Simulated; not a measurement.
# The Al2SSe monolayer between two gates

How does the Al2SSe monolayer take up charge from its gate?

Program: an electronic-structure code. Level of theory: plane-wave DFT, PBE-D3(BJ), built-in PAW. Results are calculated unless marked as measured.

**1. The starting structure**

The cell holds 4 atoms: 1 Se, 2 Al and 1 S. Its edges and angles: a = 3.689 Å, b = 3.689 Å, c = 39.951 Å, α = 90.0°, β = 90.0°, γ = 120.0°. Vacuum lies along c.

**2. Relaxation**

The starting cell is a guess, so the in-plane lattice and the atoms are relaxed first, with the slab cut off from its images along the normal.

Contents of input.yaml:

```yaml
crystal:
  lattice:
    - [3.6894, 0.0, 0.0]
    - [-1.8447, 3.1951141247, 0.0]
    - [0.0, 0.0, 39.9508750211]
  atoms:
    - { symbol: Se, position: [0.3333333333, 0.6666666667, 0.4442956504] }
    - { symbol: Al, position: [0.0, 0.0, 0.4740851334] }
    - { symbol: Al, position: [0.0, 0.0, 0.5346595262] }
    - { symbol: S, position: [0.3333333333, 0.6666666667, 0.5557043496] }
  periodic: [true, true, false]
kpoints:
  mp_grid: { grid: [12, 12, 1] }
hamiltonian:
  xc: pbe
  dispersion: d3bj
scf:
  occupations: { method: fermi_dirac, width: 0.05 }
  convergence: { dr2_threshold: 1.0e-09 }
relax:
  f_tol: 0.004
  max_steps: 90
  cell: {}
output:
  write_potential: true
  write_density: true
  volumetric_format: npy
```

On the command line:

```sh
dft run input.yaml --threads 4 --pin off --max-ram 6144MiB --backend cpu --events-out ev --progress --plain --runs-dir out
```

Numbers of over 12 decimals in the logs are rounded to 6 here.

The program printed:

```text
Warning: relax.cell: scf.convergence.dr2_threshold = 1e-9 eV is looser than the 1.91545388823e-10 eV advised for a relaxation that steers and ends on the stress (1e-10 eV for each atom of the cell: 4, times the square of relax.cell.stress_2d_tol = 0.05 N/m over 14.5 Å (the atoms' height at the walk's start and 5 Å past either face), 3.460e-2 GPa, over a crystal's default 0.05). What an SCF threshold leaves in a stress goes as its square root, and in the free energy as the threshold itself, and one threshold admits the most on a small cell: [figures from the program's tests cut] Set scf.convergence.dr2_threshold to 1.91545388823e-10 eV or tighter. [rest of the remark cut]
Engine: dft, aarch64-unknown-linux-gnu
Pseudopotentials: kind: paw
Pseudopotential: Se, paw, valence charge 16, recommended cutoff 420 eV (normal), Se.paw
Pseudopotential: Al, paw, valence charge 3, recommended cutoff 420 eV (normal), Al.paw
Pseudopotential: S, paw, valence charge 6, recommended cutoff 420 eV (normal), S.paw
Functional definition: PBE
  parameter kappa = 0.804
  parameter beta = 0.066725
  exchange = pbe_x(kappa = kappa, mu = beta*pi^2/3)
  correlation = pbe_c(beta = beta)
Crystal: 4 atoms, lattice volume = 470.943 Å³
Basis set: ecut = 420 eV, 9217 PW (Γ), exchange–correlation on 50×50×540 points (8 copies of the dense FFT grid, shifted against one another)
Bands: 18, of which v1, the nominal top of the filled ones, is band 14 counted from 1 (13 counted from 0)
Symmetry: 6 space group operations
Space group: P3m1 (ITA 156), of the structure as read, at distance tolerance 7.8e-5 Å
k-points: 19 of 144 (time reversal used)
Non-local potential: Se, projectors of the file, l = 0: 2, l = 1: 2, l = 2: 3, l = 3: 1
Non-local potential: Al, projectors of the file, l = 0: 2, l = 1: 2, l = 2: 1
Non-local potential: S, projectors of the file, l = 0: 2, l = 1: 2, l = 2: 2
PAW form: soft (Blöchl's): semilocal exchange-correlation on the pseudo side does not see the compensation charge
PAW one-centre angular grid: Se, 590 points (default); XC on 64 Gauss nodes
PAW one-centre angular grid: Al, 110 points (default); XC on 64 Gauss nodes
PAW one-centre angular grid: S, 110 points (default); XC on 64 Gauss nodes
Initial density: superposition of atomic densities (neutral atoms: chi_scale 0, normalization atom), corrected by the library's trained network
Initial wavefunctions: pseudopotential atomic-orbital guess
Functional: x = pbe(κ = 0.804, μ = 0.219515), c = pbe(β = 0.066725)
SCF iter   1: F=—  HF=-7449.945703 eV  |F-HF|=—  |Δ(HF+E_count)|=         —  Δρ=1.07e-3  dr2=1.51e-2  ethr=1.77e-3  ⟨swp⟩=13.7  Hψ=3058  notcnv=0
preconditioner: auto → Resta (q_TF=auto, 1.704 Å⁻¹)  ε∞=1.6  [insulator: Δε(μ)=1.632 eV  Ē_g=9.251 eV  σ=0.050 eV  W_gap=1.00  n_scr=20 (ndim 8)  ℏωp=7.3 eV  f_vac=0.782  D(μ)=0.00/eV (n_scr^D=0)  ε∞_Penn≈1.6  vacuum switching on, ρ_ref=6.2e-3 e/Å³]
SCF iter   2: F=—  HF=-7449.943497 eV  |F-HF|=—  |Δ(HF+E_count)|=   2.21e-3  Δρ=4.56e-4  dr2=3.08e-3  ethr=5.38e-5  ⟨swp⟩=3.6  Hψ=879  notcnv=0
SCF iter   3: F=—  HF=-7449.943419 eV  |F-HF|=—  |Δ(HF+E_count)|=   7.81e-5  Δρ=2.52e-4  dr2=4.79e-4  ethr=1.10e-5  ⟨swp⟩=2.2  Hψ=498  notcnv=0
SCF iter   4: F=—  HF=-7449.943939 eV  |F-HF|=—  |Δ(HF+E_count)|=   5.20e-4  Δρ=1.42e-4  dr2=5.63e-4  ethr=1.71e-6  ⟨swp⟩=2.6  Hψ=560  notcnv=0
SCF iter   5: F=—  HF=-7449.943958 eV  |F-HF|=—  |Δ(HF+E_count)|=   1.96e-5  Δρ=5.56e-5  dr2=1.33e-5  ethr=1.71e-6  ⟨swp⟩=2.5  Hψ=441  notcnv=0
SCF iter   6: F=—  HF=-7449.943960 eV  |F-HF|=—  |Δ(HF+E_count)|=   2.40e-6  Δρ=1.42e-5  dr2=1.52e-6  ethr=4.75e-8  ⟨swp⟩=3.1  Hψ=679  notcnv=0
SCF iter   7: F=—  HF=-7449.943970 eV  |F-HF|=—  |Δ(HF+E_count)|=   9.53e-6  Δρ=4.03e-6  dr2=7.25e-8  ethr=5.43e-9  ⟨swp⟩=2.9  Hψ=611  notcnv=0
SCF iter   8: F=—  HF=-7449.943970 eV  |F-HF|=—  |Δ(HF+E_count)|=   2.86e-7  Δρ=1.37e-6  dr2=8.75e-9  ethr=2.59e-10  ⟨swp⟩=3.3  Hψ=700  notcnv=0
SCF iter   9: F=-7449.943970 eV  HF=-7449.943970 eV  |F-HF|=6.99e-10  |Δ(HF+E_count)|=   5.93e-8  Δρ=2.21e-7  dr2=3.52e-10  ethr=3.57e-12  ⟨swp⟩=9.9  Hψ=2796  notcnv=0
SCF 1 converged in 9 iterations: F = -7449.943970 eV  dr2 = 3.52e-10
  greatest PAW one-centre occupation: 1.000 electrons in one spin orbital (limit 2), on the Se atom at site 0 (counted from 0), in its partial waves of l = 2
relax step   1: F+E_penalty+E_count = -7449.94397036 eV  Δ(F+E_penalty+E_count) = +0.000e0 eV  max|allowed force component| = 1.222e0 eV/Å  Δτ_max = 0.0000 Å  P = +0.801 N/m  Ω = 470.943 Å³  fix = [c, alpha, beta]  reactions: c +0.000 N/m  (9 SCF iters, accepted)
Crystal: 4 atoms, lattice volume = 462.199 Å³
Basis set: ecut = 420 eV, 8857 PW (Γ), exchange–correlation on 50×50×540 points (8 copies of the dense FFT grid, shifted against one another)
Initial density: handed on by an earlier stage of this run
Initial wavefunctions: those handed on with the density
iter 1 solved again at ethr=5.63e-4 eV; its pass at ethr=3.10e-3 eV (dr2=1.58e-1 eV) is discarded
SCF iter   1: F=—  HF=-7450.167697 eV  |F-HF|=—  |Δ(HF+E_count)|=         —  Δρ=3.77e-3  dr2=1.48e-1  ethr=5.63e-4  ⟨swp⟩=1.7  Hψ=3303  notcnv=0
preconditioner: auto → Resta (q_TF=auto, 1.710 Å⁻¹)  ε∞=1.6  [insulator: Δε(μ)=1.965 eV  Ē_g=9.191 eV  σ=0.050 eV  W_gap=1.00  n_scr=20 (ndim 8)  ℏωp=7.3 eV  f_vac=0.774  D(μ)=0.00/eV (n_scr^D=0)  ε∞_Penn≈1.6  vacuum switching on, ρ_ref=6.1e-3 e/Å³]
SCF iter   2: F=—  HF=-7450.147340 eV  |F-HF|=—  |Δ(HF+E_count)|=   2.04e-2  Δρ=1.98e-3  dr2=5.32e-2  ethr=5.29e-4  ⟨swp⟩=4.5  Hψ=834  notcnv=0  defer=1
SCF iter   3: F=—  HF=-7450.139061 eV  |F-HF|=—  |Δ(HF+E_count)|=   8.28e-3  Δρ=1.14e-3  dr2=8.39e-3  ethr=1.90e-4  ⟨swp⟩=4.1  Hψ=696  notcnv=0
SCF iter   4: F=—  HF=-7450.140032 eV  |F-HF|=—  |Δ(HF+E_count)|=   9.71e-4  Δρ=6.61e-4  dr2=1.01e-2  ethr=3.00e-5  ⟨swp⟩=2.9  Hψ=678  notcnv=0
SCF iter   5: F=—  HF=-7450.138724 eV  |F-HF|=—  |Δ(HF+E_count)|=   1.31e-3  Δρ=2.01e-4  dr2=2.29e-4  ethr=3.00e-5  ⟨swp⟩=2.2  Hψ=471  notcnv=0
SCF iter   6: F=—  HF=-7450.138722 eV  |F-HF|=—  |Δ(HF+E_count)|=   2.14e-6  Δρ=7.92e-5  dr2=7.52e-5  ethr=8.19e-7  ⟨swp⟩=2.8  Hψ=694  notcnv=0
SCF iter   7: F=—  HF=-7450.138635 eV  |F-HF|=—  |Δ(HF+E_count)|=   8.68e-5  Δρ=2.98e-5  dr2=7.78e-6  ethr=2.69e-7  ⟨swp⟩=2.6  Hψ=510  notcnv=0
SCF iter   8: F=—  HF=-7450.138632 eV  |F-HF|=—  |Δ(HF+E_count)|=   2.92e-6  Δρ=5.63e-6  dr2=2.99e-7  ethr=2.78e-8  ⟨swp⟩=2.9  Hψ=571  notcnv=0
SCF iter   9: F=—  HF=-7450.138643 eV  |F-HF|=—  |Δ(HF+E_count)|=   1.15e-5  Δρ=8.53e-7  dr2=4.46e-9  ethr=1.07e-9  ⟨swp⟩=3.3  Hψ=645  notcnv=0
[...]
preconditioner: auto → Resta (q_TF=auto, 1.712 Å⁻¹)  ε∞=1.6  [insulator: Δε(μ)=2.061 eV  Ē_g=9.142 eV  σ=0.050 eV  W_gap=1.00  n_scr=20 (ndim 8)  ℏωp=7.4 eV  f_vac=0.774  D(μ)=0.00/eV (n_scr^D=0)  ε∞_Penn≈1.6  vacuum switching on, ρ_ref=6.1e-3 e/Å³]
SCF iter   2: F=—  HF=-7450.143167 eV  |F-HF|=—  |Δ(HF+E_count)|=   4.98e-4  Δρ=3.90e-4  dr2=3.33e-3  ethr=1.53e-5  ⟨swp⟩=2.7  Hψ=539  notcnv=0
SCF iter   3: F=—  HF=-7450.142713 eV  |F-HF|=—  |Δ(HF+E_count)|=   4.54e-4  Δρ=1.94e-4  dr2=3.81e-4  ethr=1.19e-5  ⟨swp⟩=2.0  Hψ=420  notcnv=0
SCF iter   4: F=—  HF=-7450.142681 eV  |F-HF|=—  |Δ(HF+E_count)|=   3.27e-5  Δρ=1.05e-4  dr2=1.42e-4  ethr=1.36e-6  ⟨swp⟩=2.4  Hψ=595  notcnv=0
SCF iter   5: F=—  HF=-7450.142662 eV  |F-HF|=—  |Δ(HF+E_count)|=   1.83e-5  Δρ=3.06e-5  dr2=3.76e-6  ethr=5.06e-7  ⟨swp⟩=2.3  Hψ=458  notcnv=0
SCF iter   6: F=—  HF=-7450.142576 eV  |F-HF|=—  |Δ(HF+E_count)|=   8.62e-5  Δρ=6.71e-6  dr2=6.82e-7  ethr=1.34e-8  ⟨swp⟩=3.1  Hψ=631  notcnv=0
SCF iter   7: F=—  HF=-7450.142587 eV  |F-HF|=—  |Δ(HF+E_count)|=   1.03e-5  Δρ=2.24e-6  dr2=4.18e-8  ethr=2.43e-9  ⟨swp⟩=2.3  Hψ=500  notcnv=0
SCF iter   8: F=—  HF=-7450.142587 eV  |F-HF|=—  |Δ(HF+E_count)|=   1.16e-8  Δρ=4.67e-7  dr2=1.29e-9  ethr=1.49e-10  ⟨swp⟩=3.3  Hψ=736  notcnv=0
SCF iter   9: F=-7450.142587 eV  HF=-7450.142587 eV  |F-HF|=2.18e-11  |Δ(HF+E_count)|=  9.00e-10  Δρ=1.63e-7  dr2=2.73e-10  ethr=3.57e-12  ⟨swp⟩=10.6  Hψ=2332  notcnv=0
SCF 3 converged in 9 iterations: F = -7450.142587 eV  dr2 = 2.73e-10
relax step   3: F+E_penalty+E_count = -7450.14258651 eV  Δ(F+E_penalty+E_count) = -3.943e-3 eV  max|allowed force component| = 6.541e-2 eV/Å  Δτ_max = 0.0310 Å  P = -0.105 N/m  Ω = 458.852 Å³  energy of the carried Pulay correction = +3.379e-4 eV  fix = [c, alpha, beta]  reactions: c -0.000 N/m  (9 SCF iters, accepted)
[...]
relax step   4: F+E_penalty+E_count = -7450.14275122 eV  Δ(F+E_penalty+E_count) = -1.647e-4 eV  max|allowed force component| = 1.294e-2 eV/Å  Δτ_max = 0.0024 Å  P = -0.041 N/m  Ω = 458.704 Å³  energy of the carried Pulay correction = +3.420e-4 eV  fix = [c, alpha, beta]  reactions: c -0.000 N/m  (7 SCF iters, accepted)
[...]
relax step   5: F+E_penalty+E_count = -7450.14277330 eV  Δ(F+E_penalty+E_count) = -2.208e-5 eV  max|allowed force component| = 4.374e-3 eV/Å  Δτ_max = 0.0012 Å  P = -0.001 N/m  Ω = 458.382 Å³  energy of the carried Pulay correction = +3.512e-4 eV  fix = [c, alpha, beta]  reactions: c -0.000 N/m  (6 SCF iters, accepted)
[...]
relax step   6: F+E_penalty+E_count = -7450.14277361 eV  Δ(F+E_penalty+E_count) = -3.076e-7 eV  max|allowed force component| = 1.343e-3 eV/Å  Δτ_max = 0.0004 Å  P = +0.002 N/m  Ω = 458.399 Å³  energy of the carried Pulay correction = +3.507e-4 eV  fix = [c, alpha, beta]  reactions: c +0.000 N/m  (5 SCF iters, accepted)
Initial wavefunctions: pseudopotential atomic-orbital guess (no wavefunctions were taken with the density)
iter 1 solved again at ethr=6.60e-7 eV; its pass at ethr=3.10e-3 eV (dr2=1.85e-4 eV) is discarded
SCF iter   1: F=—  HF=-7450.142561 eV  |F-HF|=—  |Δ(HF+E_count)|=         —  Δρ=6.18e-6  dr2=3.12e-8  ethr=6.60e-7  ⟨swp⟩=5.0  Hψ=4221  notcnv=0
eigensolver tolerance schedule: the retry pair's looser diagonalisation over-reported the residual by 5926.97 of it (diagonalisation noise at an unbounded share of the residual, at the tolerance the schedule requests for it); recorded, not acted on — ethr = c·dr2/N_el stays at c = 1.0e-1
preconditioner: auto → Resta (q_TF=auto, 1.712 Å⁻¹)  ε∞=1.6  [insulator: Δε(μ)=2.065 eV  Ē_g=9.142 eV  σ=0.050 eV  W_gap=1.00  n_scr=20 (ndim 8)  ℏωp=7.4 eV  f_vac=0.775  D(μ)=0.00/eV (n_scr^D=0)  ε∞_Penn≈1.6  vacuum switching on, ρ_ref=6.1e-3 e/Å³]
SCF iter   2: F=—  HF=-7450.142481 eV  |F-HF|=—  |Δ(HF+E_count)|=   7.96e-5  Δρ=3.06e-6  dr2=1.30e-8  ethr=1.11e-10  ⟨swp⟩=5.1  Hψ=1134  notcnv=0
SCF iter   3: F=—  HF=-7450.142481 eV  |F-HF|=—  |Δ(HF+E_count)|=   6.78e-8  Δρ=1.30e-6  dr2=1.45e-8  ethr=4.63e-11  ⟨swp⟩=2.1  Hψ=609  notcnv=0
SCF iter   4: F=—  HF=-7450.142481 eV  |F-HF|=—  |Δ(HF+E_count)|=   8.69e-9  Δρ=5.69e-7  dr2=5.10e-9  ethr=4.63e-11  ⟨swp⟩=2.7  Hψ=486  notcnv=0
SCF iter   5: F=-7450.142481 eV  HF=-7450.142481 eV  |F-HF|=7.24e-10  |Δ(HF+E_count)|=  7.12e-10  Δρ=2.85e-7  dr2=1.52e-10  ethr=3.57e-12  ⟨swp⟩=13.4  Hψ=2913  notcnv=0
SCF 7 converged in 5 iterations: F = -7450.142481 eV  dr2 = 1.52e-10
relax step   7: F+E_penalty+E_count = -7450.14248132 eV  Δ(F+E_penalty+E_count) = +2.923e-4 eV  max|allowed force component| = 1.356e-3 eV/Å  Δτ_max = 0.0000 Å  P = -0.003 N/m  Ω = 458.399 Å³  fix = [c, alpha, beta]  reactions: c -0.000 N/m  stress off target by 2.85e-3 N/m on what of the cell is left free  SCF on the basis re-selected at this cell (its energy is not comparable with the rows above)  (5 SCF iters)
basis re-selected at this cell: Δ(F+E_penalty+E_count) = +2.923e-4 eV, ΔP = -0.005 N/m vs the last step (what re-selecting the basis moved, of the pressure what is left beyond the Pulay correction that the steps carried, after the strain that the cell walked since its last selection, with what the two solves' SCF thresholds leave and, on support functions, any second-order correction that the steps lacked; it is no m [...]
SCF converged after 5 iterations
Free energy (F): -7450.142481 eV
Harris-Foulkes:  -7450.142481 eV  (|F-HF|=7.24e-10)
Internal energy: -7450.142481 eV  (E = F + TS)
E sigma→0 (E₀):  -7450.142481 eV
Fermi energy:    -4.963454 eV
--- Per-component energies (eV) ---
  E_band       = -721.163520
  E_kinetic    = 271.247161
  E_local      = -50168.179082  (includes V_loc(G=0)·N_el)
  E_nonlocal   = -546.863262
  E_hartree    = 24879.225236
  E_xc         = -280.622350
  E_vxc        = -243.196697  (∫ρ·V_xc dr)
  E_paw        = -3446.002271  (= ΣΔE_a)
  E_vpaw       = 207.378162  (= ΣTr[D̂ρ^β])
  E_aug_tail   = -0.000585  (compensation charges beyond the density's cutoff)
  E_ewald      = 21841.907289
  E_disp       = -0.854618  (pairwise vdW)
  E_smearing   = -0.000000  (= −TS)
  E_closure    = -0.000000  (closes the sum)
  Σ components = -7450.142481   (vs F -7450.142481, Δ=0.00e0)
--- Forces (eV/Å), atoms counted from 1 ---
  atom   1  Se     0.00000000    -0.00000000    -0.00128686
  atom   2  Al     0.00000000     0.00000000     0.00135532
  atom   3  Al     0.00000000     0.00000000    -0.00039981
  atom   4  S      0.00000000    -0.00000000     0.00032834
  max |Σ_I F_I| component: 3.02e-6 eV/Å
--- 2D stress c σ (N/m, compression-positive) ---
       -0.002849       0.000000       0.000000
       -0.000000      -0.002849      -0.000000
        0.000000      -0.000000      -0.000000
  P = ½ c Tr σ = -0.0028 N/m
--- Band table (eV; the first three rows and the last of 19) ---
  k-point 0: bands = [... 10 lower, -7.5006, -6.2520, -6.2520, -6.2486, -2.8209, -1.8700, -0.6240, -0.6240]
  k-point 1: bands = [... 10 lower, -7.5834, -6.8109, -6.3640, -6.1524, -2.4492, -1.4900 (-1.4900°), -0.9508, -0.4773]
  k-point 2: bands = [... 10 lower, -7.8357, -7.7929, -6.6405, -6.0691, -2.1130, -1.7441, -0.5484, -0.4573]
  k-point 18: bands = [... 10 lower, -9.6786, -8.2528, -7.5372, -6.8344, -3.9297, -1.6557, -1.4352, -0.6271]
  ° read free of the cell's end (the report's vacuum.weakly_bound_levels)
--- Relaxed structure (6 steps of the walk, 6 accepted, 1 SCFs on fresh bases) ---
  F+E_penalty+E_count = -7450.14248132 eV   max|allowed force component| = 1.356e-3 eV/Å   (the final SCF, on the basis selected at the relaxed cell)
  cell:  # Å, volume = 458.3994 Å³
    - [3.639934, 0, 0]
    - [-1.819967, 3.152276, 0]
    - [0, 0, 39.9508750211]
  atoms:
    - { symbol: Se, position: [0.333333, 0.666667, 0.440706] }
    - { symbol: Al, position: [0, -3.700743415524894e-17, 0.471193] }
    - { symbol: Al, position: [0, -3.700743415524894e-17, 0.535530] }
    - { symbol: S, position: [0.333333, 0.666667, 0.561316] }
```

Wall time 51 s (4 threads of Arm Neoverse N1, shared host); peak memory 0.74 GiB; 3.3 min of CPU time.

Step by step:

```csv
step,energy less that of the first step (eV),largest force component (eV/Å),volume (Å³)
1,0.0000,1.2222,470.94
2,-0.1947,0.1690,462.20
3,-0.1986,0.0654,458.85
4,-0.1988,0.0129,458.70
5,-0.1988,0.0044,458.38
6,-0.1988,0.0013,458.40
7*,-0.1985,0.0014,458.40
```

Relaxation steps marked * repeat the geometry before them on a plane-wave basis chosen anew for their cell, so energy and pressure can jump there.

Forces are held to the 6 operations that the run works with; a distortion that breaks them can't arise in this run.

```
cell as run  before  after  change
      a (Å)   3.689  3.640  -1.3 %
      b (Å)   3.689  3.640  -1.3 %
```

The atoms that moved most (Å, along periodic axes as changes of fractional coordinates times the final cell, across vacuum about the mean position):

```
atom     dx     dy      dz  length
  S4  0.000  0.000   0.224   0.224
 Se1  0.000  0.000  -0.143   0.143
 Al2  0.000  0.000  -0.116   0.116
 Al3  0.000  0.000   0.035   0.035
```

The relaxed structure:

```cif
data_structure
_symmetry_space_group_name_H-M 'P 1'
_symmetry_Int_Tables_number 1
_cell_length_a 3.6399
_cell_length_b 3.6399
_cell_length_c 39.9509
_cell_angle_alpha 90.000
_cell_angle_beta 90.000
_cell_angle_gamma 120.000
_cell_volume 458.40
loop_
_atom_site_label
_atom_site_type_symbol
_atom_site_fract_x
_atom_site_fract_y
_atom_site_fract_z
_atom_site_occupancy
Se1 Se 0.33333 0.66667 0.44071 1
Al2 Al 0.00000 0.00000 0.47119 1
Al3 Al 0.00000 0.00000 0.53553 1
S4 S 0.33333 0.66667 0.56132 1
```

This step gave:

| Quantity | Value |
| --- | --- |
| gap on the k-mesh | 2.065 eV |

The lattice constant a goes from 3.689 to 3.640 Å.

(Continued in part 2 of 3.)

[Logs are printed without paths, hosts, clocks, repeated set-up lines and the standing remarks that a program may print on its own settings, such as how far it seeks lower states.]

[Hosts, paths, dates, database ids (printed as entryN), source tags and the programs' standing remarks are cut or masked in the printed files.]

[Maps of the electrostatic potential energy from the program leave out the sawtooth potential of an applied field or a dipole correction, so their vacuum need not be flat; planar profiles and work functions include it.]
